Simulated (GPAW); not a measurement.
## Near-edge structure at the Ge K edge of Fe3Ge (Fm-3m)

What does one-electron theory with a core hole give for the Ge K edge of Fe3Ge (Fm-3m)?

Main program and level: GPAW 26.7.0; X-ray absorption from dipole matrix elements to empty bands, plane-wave PAW LDA.

## Step 1: Starting point

It takes space group Fm-3m (No. 225, cubic). Conventional cell: a = 5.751 Å, b = 5.751 Å, c = 5.751 Å, α = 90.00°, β = 90.00°, γ = 90.00°. Nearest to Ge lie 8 Fe at 2.49 Å. Fe has 4 Ge at 2.49 Å and 4 Fe at 2.49 Å nearest. Fe has 8 Fe at 2.49 Å nearest. Farther neighbours are not listed.

As a file:

```
Ge Fe
1.0
     0.00000    2.87559    2.87559
     2.87559    0.00000    2.87559
     2.87559    2.87559    0.00000
Ge Fe
1 3
Direct
  0.00000 0.00000 0.00000
  0.75000 0.75000 0.75000
  0.25000 0.25000 0.25000
  0.50000 0.50000 0.50000
```

## Step 2: Ground state of the crystal

The ground state comes first: it tells whether the system has a gap, which decides how the excited electron is treated.

Contents of scf.py:

```python
import numpy as np
from ase import Atoms
from ase.parallel import parprint, paropen
from gpaw import GPAW, PW, FermiDirac, Mixer, MixerDif, setup_paths
from gpaw.test import gen
setup_paths.insert(0, '.')
gen('Ge', name='nch1s', xcname='LDA', corehole=(1, 0, 0), write_xml=True)
from gpaw.mpi import world
world.barrier()

atoms = Atoms('GeFe3',
    cell=[[0, 2.87558543, 2.87558543],
     [2.87558543, 0, 2.87558543],
     [2.87558543, 2.87558543, 0]],
    scaled_positions=[[0, 0, 0],
     [0.75, 0.75, 0.75],
     [0.25, 0.25, 0.25],
     [0.5, 0.5, 0.5]],
    magmoms=[0.0, 4.0, 4.0, 4.0],
    pbc=True)
atoms.calc = calc = GPAW(legacy_gpaw=True, mode=PW(430, force_complex_dtype=True), xc='LDA', setups={0: 'nch1s'},
    kpts={'size': (8, 8, 8), 'gamma': True}, occupations=FermiDirac(0.05),
    charge=0, mixer=MixerDif(0.05, 8, 50), maxiter=150,
    convergence={'density': 0.0001, 'eigenstates': 1e-6}, txt='scf.txt')
energy = atoms.get_potential_energy() + calc.get_reference_energy()
ef = calc.get_fermi_level()
out = dict(energy=energy, fermi=ef, forces=atoms.get_forces().tolist(), magmoms=atoms.get_magnetic_moments().tolist())
parprint(f'all-electron energy {energy:.4f} eV, Fermi level {ef:.4f} eV')
ev = np.array([[calc.get_eigenvalues(k, s) for k in range(len(calc.get_ibz_k_points()))] for s in range(calc.get_number_of_spins())])
out['homo'], out['lumo'], out['counts'] = ev[ev < ef].max(), ev[ev > ef].min(), sorted(set((ev < ef).sum((0, 2)).tolist()))
out['filled'] = (ev[:, 0] < ef).sum(1).tolist()
import json
with paropen('out.json', 'w') as f:
    json.dump(out, f)
```

On the command line:

```console
> OMP_NUM_THREADS=1 mpirun -n 4 gpaw python scf.py
```

Numbers of over 12 decimals in the logs are rounded to 6 here.

Log:

```text
Input parameters:
  convergence: {density: 0.0001,
                eigenstates: 1e-06}
  kpts: {gamma: True,
         size: (8, 8, 8)}
  maxiter: 150
  mixer: {backend: pulay,
          beta: 0.05,
          method: difference,
          nmaxold: 8,
          weight: 50}
  mode: {ecut: 430.0,
         force_complex_dtype: True,
         name: pw}
  occupations: {fixmagmom: False,
                name: fermi-dirac,
                width: 0.05}
  setups: {0: nch1s}

Initialize ...

[... PAW data sets ...]

Reference energy: -160691.635829  # eV

Spin-polarized calculation.
Initial magnetic moment: 12.000000

[... convergence settings ...]
Symmetries present (total): 48
  [... symmetry matrices ...]

512 k-points: 8 x 8 x 8 Monkhorst-Pack grid + [1/16,1/16,1/16]
29 k-points in the irreducible part of the Brillouin zone
       k-points in crystal coordinates                weights
   0:     0.00000000    0.00000000    0.00000000          1/512
   1:     0.12500000    0.12500000    0.00000000          6/512
   2:     0.12500000    0.12500000    0.12500000          8/512
   3:     0.25000000    0.12500000    0.12500000         12/512
   4:     0.25000000    0.25000000    0.00000000          6/512
   5:     0.25000000    0.25000000    0.12500000         24/512
   6:     0.25000000    0.25000000    0.25000000          8/512
   7:     0.37500000    0.25000000   -0.37500000         24/512
   8:     0.37500000    0.25000000    0.12500000         24/512
   9:     0.37500000    0.25000000    0.25000000         24/512
          ...
  28:     0.50000000    0.50000000    0.50000000          4/512

Wave functions: Plane wave expansion
  Cutoff energy: 430.000 eV
  Number of coefficients (min, max): 941, 982
  Pulay-stress correction: 0.000000 eV/Ang^3 (de/decut=0.000000)
  Using FFTW library
  Wavefunction extrapolation:
    Improved wavefunction reuse through dual PAW basis

Occupation numbers: Fermi-Dirac:
  width: 0.0500  # eV

Eigensolver
   Davidson(niter=2)

Densities:
  Coarse grid: 20*20*20 grid
  Fine grid: 40*40*40 grid
  Total Charge: 0.000000

Density mixing:
  Method: difference
  Backend: pulay
  Linear mixing parameter: 0.05
  old densities: 8
  Width of damping distribution: 1.1
  Damping of long wavelength oscillations: 50

[... Hamiltonian set-up ...]
Number of atoms: 4
Number of atomic orbitals: 31
Number of bands in calculation: 28
Number of valence electrons: 28
Bands to converge: occupied

... initialized

Initializing position-dependent things.

Density initialized from atomic densities
Creating initial wave functions:
  28 bands from LCAO basis set

                    Fe

                Fe

           Fe

       Ge

Atomic positions and initial magnetic moments

Positions:
   0 Ge     0.000000    0.000000    0.000000    ( 0.0000,  0.0000,  0.0000)
   1 Fe     4.313378    4.313378    4.313378    ( 0.0000,  0.0000,  4.0000)
   2 Fe     1.437793    1.437793    1.437793    ( 0.0000,  0.0000,  4.0000)
   3 Fe     2.875585    2.875585    2.875585    ( 0.0000,  0.0000,  4.0000)

Unit cell:
           periodic     x           y           z      points  spacing
  1. axis:    yes    0.000000    2.875585    2.875585    20     0.1660
  2. axis:    yes    2.875585    0.000000    2.875585    20     0.1660
  3. axis:    yes    2.875585    2.875585    0.000000    20     0.1660

  Lengths:   4.066692   4.066692   4.066692
  Angles:   60.000000  60.000000  60.000000

Effective grid spacing dv^(1/3) = 0.1812

iter:   1   -34.223301                   +12.0203
iter:   2   -35.520281   -0.54  -1.43    +8.8858
iter:   3   -35.828286   -1.31  -1.42    +6.2343
iter:   4   -35.831688   -1.63  -1.51    +6.0663
iter:   5   -35.869516   -2.12  -1.71    +5.8270
iter:   6   -35.821948   -2.55  -1.83    +5.9153
iter:   7   -35.891037   -1.88  -1.89    +5.8684
iter:   8   -35.840799   -2.84  -1.84    +5.8440
iter:   9   -35.828185   -2.91  -2.07    +5.7619
iter:  10   -35.828812c  -3.46  -2.78    +5.9458
[... 42 further cycles ...]
iter:  53   -35.849765c  -4.82  -3.86    +5.0647
iter:  54   -35.850718c  -3.61  -3.48    +5.1441
iter:  55   -35.850780c  -4.27  -3.19    +5.1531
iter:  56   -35.850631c  -5.20  -3.61    +5.1590
iter:  57   -35.850593c  -5.57  -3.55    +5.1676
iter:  58   -35.850551c  -6.11c -3.35    +5.1725
iter:  59   -35.850377c  -5.30  -3.34    +5.1849
iter:  60   -35.850438c  -6.50c -3.68    +5.1808
iter:  61   -35.850454c  -5.65  -3.53    +5.1812
iter:  62   -35.850423c  -6.35c -4.55c   +5.1819

Converged after 62 iterations.

Dipole moment: (-0.000000, -0.000000, -0.000000) |e|*Ang

Total magnetic moment: (0.000000, 0.000000, 5.181926)
Local magnetic moments:
   0 Ge ( 0.000000,  0.000000, -0.028826)
   1 Fe ( 0.000000,  0.000000,  1.352974)
   2 Fe ( 0.000000,  0.000000,  1.352974)
   3 Fe ( 0.000000,  0.000000,  2.507639)

Energy contributions relative to reference atoms: (reference = -160691.635829)

Kinetic:        +32.150155
Potential:      -25.779934
External:        +0.000000
XC:             -42.608212
Entropy (-ST):   -0.028804
Local:           +0.401970
SIC:             +0.000000
--------------------------
Free energy:    -35.864825
Extrapolated:   -35.850423

Spin contamination: 0.145679 electrons
Showing only first 2 kpts
                      Up                     Down
 Kpt  Band  Eigenvalues  Occupancy  Eigenvalues  Occupancy
  0    12      9.90117    1.00000     11.66560    0.00000
  0    13      9.90117    1.00000     11.66560    0.00000
  0    14     10.19963    0.99890     11.68376    0.00000
  0    15     10.19963    0.99890     11.68376    0.00000

  1    12      9.65214    1.00000     11.54107    0.00000
  1    13      9.69246    1.00000     11.67735    0.00000
  1    14     10.19411    0.99902     11.67794    0.00000
  1    15     10.20225    0.99884     11.73676    0.00000

Fermi level: 10.54030

No gap
No difference between direct/indirect transitions

Forces in eV/Ang:
  0 Ge    0.00000   -0.00000   -0.00000
  1 Fe   -0.00000   -0.00000   -0.00000
  2 Fe    0.00000   -0.00000   -0.00000
  3 Fe    0.00000    0.00000    0.00000
Scalar-relativistic atomic LDA calculation for Ge (Germanium, Z=32)
Core hole in 1s state (1s occupation: 2.0)
600 radial gridpoints.
|------------------------------------------------|
|------------------------------------------------|
[... the atom generator's iteration count ...]

Energy contributions:
-------------------------
Kinetic:    +2131.696277
XC:           -76.507741
Potential:  -4150.554705
-------------------------
Total:      -2095.366170

state      eigenvalue         ekin         rmax
-----------------------------------------------
1s^2.0 :  -401.842866   515.090131        0.031
2s^2.0 :   -50.305902    98.964053        0.176
2p^6.0 :   -44.029760    96.564637        0.141
3s^2.0 :    -6.161413    22.614711        0.543
3p^6.0 :    -4.240727    20.252387        0.543
3d^10.0:    -1.086330    14.971427        0.502
4s^2.0 :    -0.438785     2.517022        1.731
4p^2.0 :    -0.148734     1.354017        2.197
-----------------------------------------------
(units: Bohr and Hartree)

Generating PAW setup
Kinetic energy of the core from tauc = 2147.271331364656
Cutoffs:
rc(s)=1.900
rc(p)=1.900
rc(d)=1.900
rc(vbar)=1.710
rc(comp)=1.900
rc(nct)=1.900

Kinetic energy of the core states: 2123.954199
Charge: 0.0
Core electrons: 28.0
Valence electrons: 4.0
Pseudo-core charge: 2.362372
Shape function alpha=2.770
Pseudo-electron charge 6.607509
state    eigenvalue         norm
--------------------------------
4s(2) :    -0.438785     1.111852
*s    :     0.561215
4p(2) :    -0.148734     1.010717
*p    :     0.851266
*d    :     0.000000
--------------------------------

Diagonalizing with gridspacing h=0.050

state   all-electron     PAW
-------------------------------
4s:      -0.438785    -0.439067
4p:      -0.148734    -0.148919
*d:                    0.033272
*f:                    0.068661
-------------------------------
all-electron energy -160727.4863 eV, Fermi level 10.5403 eV
```

The job ended after 56 s (4 MPI ranks of Arm Neoverse N1, shared host; peak memory 0.24 GiB; 3.7 min of CPU time).

The mesh shows no gap, so the system is treated as a metal and the core electron is put at the Fermi level (neutral cell).

Site moments (μB): -0.03, 1.35, 1.35, 2.51.

## Step 3: Spectrum without a core hole, 

This cheap baseline ignores the attraction of the hole: it shows the absorber's empty states as they are in the ground state. The data set with a hole of occupation 0 only carries the core orbital.

Contents of xas.py:

```python
import numpy as np
from ase import Atoms
from ase.parallel import parprint, paropen
from gpaw import GPAW, PW, FermiDirac, Mixer, MixerDif, setup_paths
from gpaw.test import gen
setup_paths.insert(0, '.')
gen('Ge', name='nch1s', xcname='LDA', corehole=(1, 0, 0), write_xml=True)
from gpaw.mpi import world
world.barrier()

atoms = Atoms('GeFe3',
    cell=[[0, 2.87558543, 2.87558543],
     [2.87558543, 0, 2.87558543],
     [2.87558543, 2.87558543, 0]],
    scaled_positions=[[0, 0, 0],
     [0.75, 0.75, 0.75],
     [0.25, 0.25, 0.25],
     [0.5, 0.5, 0.5]],
    magmoms=[0.0, 4.0, 4.0, 4.0],
    pbc=True)
atoms.calc = calc = GPAW(legacy_gpaw=True, mode=PW(430, force_complex_dtype=True), xc='LDA', setups={0: 'nch1s'},
    kpts={'size': (10, 10, 10), 'gamma': True}, occupations=FermiDirac(0.1),
    charge=0, mixer=MixerDif(0.05, 8, 50), maxiter=150,
    convergence={'density': 0.0001, 'eigenstates': 1e-6}, txt='scf.txt')
energy = atoms.get_potential_energy() + calc.get_reference_energy()
ef = calc.get_fermi_level()
out = dict(energy=energy, fermi=ef, forces=atoms.get_forces().tolist(), magmoms=atoms.get_magnetic_moments().tolist())
parprint(f'all-electron energy {energy:.4f} eV, Fermi level {ef:.4f} eV')
ev = np.array([[calc.get_eigenvalues(k, s) for k in range(len(calc.get_ibz_k_points()))] for s in range(calc.get_number_of_spins())])
out['homo'], out['lumo'], out['counts'] = ev[ev < ef].max(), ev[ev > ef].min(), sorted(set((ev < ef).sum((0, 2)).tolist()))
out['filled'] = (ev[:, 0] < ef).sum(1).tolist()

from ase.units import Ha
from gpaw.xas import dipole_matrix_elements
nb = int(calc.get_number_of_electrons() / 2) + 47
top = nb
nscf = calc.fixed_density(kpts={'size': (5, 5, 5), 'gamma': True},
    convergence={'eigenstates': 1.0}, txt='nscf.txt')
nscf.diagonalize_full_hamiltonian(nbands=nb)
cell = atoms.cell.array
ops = [cell.T @ U.T @ np.linalg.inv(cell.T) for U in nscf.wfs.kd.symmetry.op_scc]
E = np.arange(-25, 34, 0.1)
fwhm = np.interp(E, [4, 25], [1.96, 3.5])
Y, X, zero, highest = 0, 0, 1e9, 1e9
for spin in range(nscf.get_number_of_spins()):
    wfs = nscf.wfs
    mine = wfs.bd.get_slice()  # this rank's bands
    A = dipole_matrix_elements(wfs.setups[0])
    eps = np.zeros((wfs.kd.nibzkpts, nb))
    d = np.zeros((3, A.shape[1], wfs.kd.nibzkpts, nb), complex)
    for kpt in wfs.kpt_u:
        if kpt.s == spin and 0 in kpt.P_ani:
            eps[kpt.k, mine] = kpt.eps_n * Ha
            d[:, :, kpt.k, mine] = (kpt.weight * wfs.nspins / 2) ** 0.5 * np.inner(A, kpt.P_ani[0])
    world.sum(eps)
    world.sum(d)
    T = np.einsum('amkn,bmkn->abkn', d, d.conj()).real
    T = sum(np.einsum('ai,ijkn,bj->abkn', R, T, R) for R in ops) / len(ops)
    empty = eps > ef
    zero, highest = min(zero, eps[empty].min()), min(highest, eps[:, top - 1].min())
    lines = [(eps, T, empty)] if spin == 0 else lines + [(eps, T, empty)]
for eps, T, empty in lines:
    f = np.einsum('aakn->akn', T).reshape(3, -1)
    x = eps.ravel() - zero
    w = np.interp(x, E, fwhm) / 2.35482
    g = np.exp(-0.5 * ((E[:, None] - x) / w) ** 2) / (w * (2 * np.pi) ** 0.5)
    Y = Y + (f * empty.ravel()) @ g.T
    X = X + (f * ~empty.ravel()) @ g.T
out.update(E=E.round(2).tolist(), xas=Y.tolist(), xes=X.tolist(), zero=zero, valid=highest - zero, nk=len(eps), nb=nb)
for i in range(0, len(E), 10):
    parprint(f'{E[i]:7.2f}', *(f'{v:10.3e}' for v in Y[:, i]))
import json
with paropen('out.json', 'w') as f:
    json.dump(out, f)
```

On the command line:

```console
> OMP_NUM_THREADS=1 mpirun -n 4 gpaw python xas.py
```

Log:

```text
Input parameters:
  convergence: {density: 0.0001,
                eigenstates: 1e-06}
  kpts: {gamma: True,
         size: (10, 10, 10)}
  maxiter: 150
  mixer: {backend: pulay,
          beta: 0.05,
          method: difference,
          nmaxold: 8,
          weight: 50}
  mode: {ecut: 430.0,
         force_complex_dtype: True,
         name: pw}
  occupations: {fixmagmom: False,
                name: fermi-dirac,
[...]
--------------------------
Free energy:    -36.090810
Extrapolated:   -36.028921

Spin contamination: 0.139591 electrons
Showing only first 2 kpts
                      Up                     Down
 Kpt  Band  Eigenvalues  Occupancy  Eigenvalues  Occupancy
[...]
1    14     10.12478    0.98437     11.68634    0.00001
  1    15     10.15750    0.97845     11.72522    0.00001

Fermi level: 10.53904

No gap
No difference between direct/indirect transitions

Errorcode: 42
[key lines of the parts left out:]
Converged after 4 iterations.
Dipole moment: (-0.000000, -0.000000, -0.000000) |e|*Ang
```

Elapsed: 2.3 min, on 4 MPI ranks; peak memory 0.23 GiB.

The run ended with an error.

The program stopped, so this step gives no result.

## Step 4: Reference energy of the supercell

The photon energy needs a difference of total energies, so the cell and mesh of the coming hole run are first run without a hole.

Changes to scf.py since step 2:

```diff
@@ -10,14 +10,34 @@
 
-atoms = Atoms('GeFe3',
-    cell=[[0, 2.87558543, 2.87558543],
-     [2.87558543, 0, 2.87558543],
-     [2.87558543, 2.87558543, 0]],
+atoms = Atoms('Ge6Fe18',
+    cell=[[5.75117086, -2.87558543, -2.87558543],
+     [-2.87558543, 5.75117086, -2.87558543],
+     [2.87558543, 5.75117086, 2.87558543]],
     scaled_positions=[[0, 0, 0],
-     [0.75, 0.75, 0.75],
-     [0.25, 0.25, 0.25],
-     [0.5, 0.5, 0.5]],
-    magmoms=[0.0, 4.0, 4.0, 4.0],
+     [0.33333333, 0.16666667, 0.5],
+     [0.66666667, 0.33333333, 0],
+     [0.33333333, 0.66666667, 0],
+     [0.66666667, 0.83333333, 0.5],
+     [0, 0.5, 0.5],
+     [0, 0.625, 0.125],
+     [0.33333333, 0.79166667, 0.625],
+     [0.66666667, 0.95833333, 0.125],
+     [0.33333333, 0.29166667, 0.125],
+     [0.66666667, 0.45833333, 0.625],
+     [0, 0.125, 0.625],
+     [0, 0.875, 0.375],
+     [0.33333333, 0.04166667, 0.875],
+     [0.66666667, 0.20833333, 0.375],
+     [0.33333333, 0.54166667, 0.375],
+     [0.66666667, 0.70833333, 0.875],
+     [0, 0.375, 0.875],
+     [0, 0.75, 0.75],
+     [0.33333333, 0.91666667, 0.25],
+     [0.66666667, 0.08333333, 0.75],
+     [0.33333333, 0.41666667, 0.75],
+     [0.66666667, 0.58333333, 0.25],
+     [0, 0.25, 0.25]],
+    magmoms=[0.0, 0.0, 0.0, 0.0, 0.0, 0.0, 4.0, 4.0, 4.0, 4.0, 4.0, 4.0, 4.0, 4.0, 4.0, 4.0, 4.0, 4.0, 4.0, 4.0, 4.0, 4.0, 4.0, 4.0],
     pbc=True)
 atoms.calc = calc = GPAW(legacy_gpaw=True, mode=PW(430, force_complex_dtype=True), xc='LDA', setups={0: 'nch1s'},
-    kpts={'size': (8, 8, 8), 'gamma': True}, occupations=FermiDirac(0.05),
+    kpts={'size': (3, 3, 3), 'gamma': True}, occupations=FermiDirac(0.1),
     charge=0, mixer=MixerDif(0.05, 8, 50), maxiter=150,
```

On the command line:

```console
> OMP_NUM_THREADS=1 mpirun -n 4 gpaw python scf.py
```

Log:

```text
Input parameters:
  convergence: {density: 0.0001,
                eigenstates: 1e-06}
  kpts: {gamma: True,
         size: (3, 3, 3)}
  maxiter: 150
  mixer: {backend: pulay,
          beta: 0.05,
          method: difference,
          nmaxold: 8,
          weight: 50}
  mode: {ecut: 430.0,
         force_complex_dtype: True,
         name: pw}
  occupations: {fixmagmom: False,
                name: fermi-dirac,
[...]
4s(2) :    -0.438785     1.111852
*s    :     0.561215
4p(2) :    -0.148734     1.010717
*p    :     0.851266
*d    :     0.000000
--------------------------------

Diagonalizing with gridspacing h=0.050

state   all-electron     PAW
-------------------------------
4s:      -0.438785    -0.439067
4p:      -0.148734    -0.148919
*d:                    0.033272
*f:                    0.068661
-------------------------------
all-electron energy -964364.9685 eV, Fermi level 10.5416 eV
[key lines of the parts left out:]
Converged after 40 iterations.
Dipole moment: (0.000000, 0.000000, 0.000000) |e|*Ang
Free energy:   -215.501070
Fermi level: 10.54160
```

Wall time 15 min (4 MPI ranks); peak memory 0.54 GiB.

Reference energy: -964364.968 eV with the cores included.

(Part 1 of 3 ends here.)

[Banner, clock and machine lines of the logs are left out without a mark of their own.]

[Logs are printed without paths, hosts, clocks, repeated set-up lines and the standing remarks that a program may print on its own settings, such as how far it seeks lower states.]

[Hosts, paths, dates, database ids (printed as entryN), source tags and the programs' standing remarks are cut or masked in the printed files.]

[Lists of maxima count a maximum above −3 eV only where it reaches 4 % of the highest in the window and stands out from its surroundings by 2 % of it (1.5 % where it reaches 55 %); shoulders and weaker maxima are passed over, and of the rest the first, up to two pre-edge ones and the few strongest are named.]
